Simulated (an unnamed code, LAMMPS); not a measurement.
# Site preference of N in place of O in glassy 63SiO2-22Al2O3-15ZnO (mol %) (89 atoms), part 3 of 3

At which site of glassy 63SiO2-22Al2O3-15ZnO (mol %) (89 atoms) does N in place of O cost least, and what about the site decides it?

unnamed code; Kohn-Sham DFT, revPBE, PAW (set soft_2), plane waves.

The cell: 17 Si, 12 Al, 4 Zn and 56 O. The quench rate of 20 K/ps far exceeds what a furnace or splat quench reaches. The network of bonds at the start is that of the classical potential that made the cell. Sampling is at Γ alone, for a cell whose shortest periodic width is 10 Å.

So far. Step 9 (N on a site of O, site O78): The relaxation converged after 10 steps, 0.208 eV below its start, with a largest force component of 0.026 eV/Å.

### Step 10. N on a site of O, site O69

The site has 2 bonded neighbours (Si2) at 1.62 Å on average. 

Contents of input.yaml:

```yaml
crystal:
  lattice:
    - [10.35762, 0.0, 0.0]
    - [0.0, 10.35762, 0.0]
    - [0.0, 0.0, 10.35762]
  atoms:
    [... atom lines 1 to 65 left out ...]
    - { symbol: O, position: [0.65028, 0.0341, 0.77671] }
    - { symbol: O, position: [0.72538, 0.71096, 0.87844] }
    - { symbol: O, position: [0.27318, 0.91499, 0.52381] }
    - { symbol: "N", position: [0.40198, 0.97961, 0.72016], spin: 0.6 }
    - { symbol: O, position: [0.12352, 0.14681, 0.96046] }
    - { symbol: O, position: [0.56077, 0.75624, 0.17977] }
    - { symbol: O, position: [0.92823, 0.02909, 0.80269] }
    [... atom lines 73 to 89 left out ...]
magnetization:
  spin_polarized: true
kpoints:
  mp_grid: { grid: [1, 1, 1] }
hamiltonian:
  xc: revpbe
scf:
  occupations: { method: fermi_dirac, width: 0.025 }
  lower_state_search: "off"
output:
  forces: true
  eigenvalues: true
relax:
  f_tol: 0.05
  max_steps: 90
```

Run with:

```console
$ dft run input.yaml --threads 4 --pin off --max-ram 8192MiB --backend cpu --events-out ev --progress --plain --runs-dir out
```

Numbers of over 12 decimals in the logs are rounded to 6 here.

What it wrote:

```text
[...]
Crystal: 89 atoms, lattice volume = 1111.168 Å³
Basis set: ecut = 420 eV, 21823 PW (Γ), exchange–correlation on 144×144×144 points (8 copies of the dense FFT grid, shifted against one another)
Bands: 334, of which v1, the nominal top of the filled ones, is band 244 counted from 1 (243 counted from 0)
Symmetry: 1 space group operations
[...]
k-points: 1
[...]
Starting moments: Σ|m| = 1.8 μB on 3 of 89 sites
[...]
SCF iter   1: F=—  HF=-62417.157207 eV  |F-HF|=—  |Δ(HF+E_count)|=         —  Δρ=6.51e-2 (↑6.26e-2 ↓6.51e-2)  dr2=1.86e2  dr2_m=3.03e-1  M=0.010 μB ∫|m|=0.243 μB  β_m=0.30  ethr=3.10e-3  ⟨swp⟩=6.5  Hψ=2971  notcnv=0  defer=44
[...]
SCF iter   3: F=—  HF=-62367.270468 eV  |F-HF|=—  |Δ(HF+E_count)|=    1.47e1  Δρ=2.02e-2 (↑1.72e-2 ↓2.02e-2)  dr2=1.51e1  dr2_m=2.26e-1  M=1.000 μB ∫|m|=1.031 μB  β_m=0.30  ethr=3.10e-3  ⟨swp⟩=3.0  Hψ=1004  notcnv=0  defer=172
[...]
SCF iter  10: F=—  HF=-62364.636177 eV  |F-HF|=—  |Δ(HF+E_count)|=   8.85e-3  Δρ=3.19e-3 (↑2.16e-3 ↓3.19e-3)  dr2=4.83e-1  dr2_m=2.12e-2  M=1.000 μB ∫|m|=1.053 μB  β_m=0.30  ethr=1.53e-4  ⟨swp⟩=3.0  Hψ=782  notcnv=0  defer=170
[...]
SCF iter  17: F=-62364.588380 eV  HF=-62364.588401 eV  |F-HF|=2.13e-5  |Δ(HF+E_count)|=   4.97e-5  Δρ=2.45e-5 (↑2.37e-5 ↓2.45e-5)  dr2=3.42e-5  dr2_m=6.30e-7  M=0.984 μB ∫|m|=1.067 μB  ethr=1.28e-8  ⟨swp⟩=14.0  Hψ=4394  notcnv=0
SCF 1 converged in 17 iterations: F = -62364.588380 eV  dr2 = 3.42e-5
[...]
relax step   1: F+E_penalty+E_count = -62364.58838010 eV  Δ(F+E_penalty+E_count) = +0.000e0 eV  max|allowed force component| = 1.723e0 eV/Å  Δτ_max = 0.0000 Å  (17 SCF iters, dr2 threshold 6.25e-5 eV, accepted)
[... from here on, the SCF cycles and remarks between the steps are left out ...]
relax step   2: F+E_penalty+E_count = -62364.72175226 eV  Δ(F+E_penalty+E_count) = -1.334e-1 eV  max|allowed force component| = 1.194e0 eV/Å  Δτ_max = 0.0343 Å  (8 SCF iters, dr2 threshold 1.00e-4 eV, accepted)
relax step   3: F+E_penalty+E_count = -62364.81956033 eV  Δ(F+E_penalty+E_count) = -9.781e-2 eV  max|allowed force component| = 3.141e-1 eV/Å  Δτ_max = 0.0799 Å  (7 SCF iters, dr2 threshold 8.91e-5 eV, accepted)
relax step   4: F+E_penalty+E_count = -62364.83137825 eV  Δ(F+E_penalty+E_count) = -1.182e-2 eV  max|allowed force component| = 2.590e-1 eV/Å  Δτ_max = 0.0614 Å  (7 SCF iters, dr2 threshold 6.82e-6 eV, accepted)
relax step   5: F+E_penalty+E_count = -62364.84224447 eV  Δ(F+E_penalty+E_count) = -1.087e-2 eV  max|allowed force component| = 1.037e-1 eV/Å  Δτ_max = 0.0330 Å  (7 SCF iters, dr2 threshold 4.64e-6 eV, accepted)
relax step   6: F+E_penalty+E_count = -62364.84301468 eV  Δ(F+E_penalty+E_count) = -7.702e-4 eV  max|allowed force component| = 1.294e-1 eV/Å  Δτ_max = 0.0372 Å  (10 SCF iters, accepted)
relax step   7: F+E_penalty+E_count = -62364.84631965 eV  Δ(F+E_penalty+E_count) = -3.305e-3 eV  max|allowed force component| = 3.304e-2 eV/Å  Δτ_max = 0.0104 Å  (6 SCF iters, dr2 threshold 2.68e-6 eV, accepted)
relax step   8: F+E_penalty+E_count = -62364.84631988 eV  Δ(F+E_penalty+E_count) = -2.319e-7 eV  max|allowed force component| = 3.314e-2 eV/Å  Δτ_max = 0.0000 Å  (4 SCF iters, accepted)
SCF converged after 4 iterations
Magnetization: 1.0000 μB (244.0000 up, 243.0000 down)
Absolute magnetization: 1.0832 μB (∫|ρ↑−ρ↓|, with the PAW one-centre terms)
[...]
Per-site moments (μB) at R_I (Å): [(0.000200325, 0.666596), (1.2594758015992205e-6, 0.662809), (3.535737469668119e-5, 0.664819), (-4.2238534950489964e-7, 0.664951), (6.969091344276898e-5, 0.659915), [...]
Free energy (F): -62364.846320 eV
[...]
Internal energy: -62364.846306 eV  (E = F + TS)
E sigma→0 (E₀):  -62364.846313 eV
Entropy (-TS):   -0.000014 eV (-0.000 meV/atom)
Fermi energy:    4.597566 eV
[...]
Σ components = -62364.846320   (vs F -62364.846320, Δ=0.00e0)
--- Forces (eV/Å), atoms counted from 1 ---
  atom   1  Si    -0.00216170     0.00113748    -0.01375066
  atom   2  Si    -0.00233877     0.00403638    -0.00272959
  atom   3  Si     0.01473807     0.00590150     0.00231228
  atom   4  Si    -0.01515804     0.00236706     0.00648199
[...]
atom  89  O      0.00248853    -0.01845635     0.01480929
  max |Σ_I F_I| component: 6.46e-5 eV/Å
--- Band table (eV) ---
[...]
--- Relaxed structure (8 steps of the walk, 8 accepted, 0 SCFs on fresh bases) ---
  F+E_penalty+E_count = -62364.84631988 eV   max|allowed force component| = 3.314e-2 eV/Å
  atoms:
    - { symbol: Si, position: [0.101194, 0.791787, 0.883771] }
    - { symbol: Si, position: [0.927559, 0.423125, 0.877057] }
    - { symbol: Si, position: [0.386082, 0.871959, 0.406155] }
    - { symbol: Si, position: [0.877064, 0.630880, 0.383951] }
[...]
- { symbol: O, position: [0.163232, 0.870962, 0.760023] }
```

It took 3.5 min on 4 threads of Arm Neoverse V2, shared host; peak memory 2.2 GiB; 14 min of CPU time.

The relaxation converged after 8 steps, 0.258 eV below its start, with a largest force component of 0.033 eV/Å.

Local excerpt of 13 atoms (numbers count through the whole input) about the N atom, after relaxation; x, y, z are measured from there.

```
atom      x      y      z  distance (Å)  bonds  moment (μB)
 N69   0.00   0.00   0.00          0.00      2         0.51
 Si7  -0.99  -1.29  -0.49          1.70      4         0.00
Si15   1.27   0.06   1.14          1.71      4         0.00
 O68  -1.22  -0.91  -2.09          2.58      3         0.02
 O57   0.73   1.14   2.21          2.59      2         0.02
 O89  -2.33  -1.30   0.41          2.70      2         0.03
 O44   1.34  -1.43   1.92          2.74      3         0.01
 O66   2.70   0.37   0.54          2.78      2         0.03
 O50  -0.31  -2.78  -0.54          2.85      2         0.00
 O80   1.41  -1.65  -2.62          3.40      2         0.00
 O84   2.28   1.18  -2.36          3.49      2         0.00
 Si3  -0.03  -1.29  -3.26          3.50      4         0.00
 O34  -2.98   1.97  -0.19          3.58      2         0.00
```

The column of bonds counts only the pairs O-Si within 2.08 Å, O-Al within 2.19 Å, O-Zn within 2.48 Å, Si-N within 2.12 Å; other neighbours, such as metal atoms beside each other in a compound, aren't counted, and periodic images can show an atom twice.

The largest move is 0.22 Å, by N69.

### Step 11. The sites compared

All these cells hold the same atoms, so their energies can be compared with no chemical potential.

```
site  neighbours  mean distance (Å)  atoms within 6 Å  energy over the best site (eV)  before relaxation (eV)  gain on relaxing (eV)  moment (μB)
 O79        AlSi               1.74                67                            0.00                    0.00                   0.30          1.0
 O53         Al3               1.81                69                            0.22                    0.08                   0.17          1.0
 O69         Si2               1.62                68                            0.42                    0.38                   0.26          1.0
 O78         Al3               1.80                76                            0.47                    0.38                   0.21          1.0
 O66        AlSi               1.65                70                            0.50                    0.50                   0.30          1.0
 O67        AlSi               1.64                70                            0.55                    0.55                   0.29          1.0
```

Neighbours are those of the relaxed host within 2.08 Å (O-Si), 2.19 Å (O-Al), 2.48 Å (O-Zn); other pairs aren't counted.

### Step 12. Findings

The cheapest site is O79 (2 neighbours, AlSi); the dearest, O67 (2 neighbours, AlSi), costs 0.55 eV more. By coordination the energies over the best site are 0.00 to 0.55 eV with 2 neighbours and 0.22 to 0.47 eV with 3 neighbours. Relaxation gains 0.17 to 0.30 eV and leaves the best site the same.

**Limits.** Defects are neutral and interact with their images. The reference ran with fixed occupations, but 6 of the 6 defect cells with fermi-dirac smearing of 0.025 eV, spin polarised. In a disordered cell the relaxation can also rearrange atoms far from the site. In the spin-polarised runs the search for a state of lower energy was switched off. Only 6 of the 56 O sites were tried; unless symmetry makes the others alike to these, a cheaper one may exist. A local or semilocal functional tends to spread out the unpaired spin of such defects. The pressure of 5.2 GPa means that a free cell would grow at this level.

The DFT runs together took 24 min of wall time.

[Logs are printed without paths, hosts, clocks, repeated set-up lines and the standing remarks that a program may print on its own settings, such as how far it seeks lower states.]

[Hosts, paths, dates, database ids (printed as entryN), source tags and the programs' standing remarks are cut or masked in the printed files.]
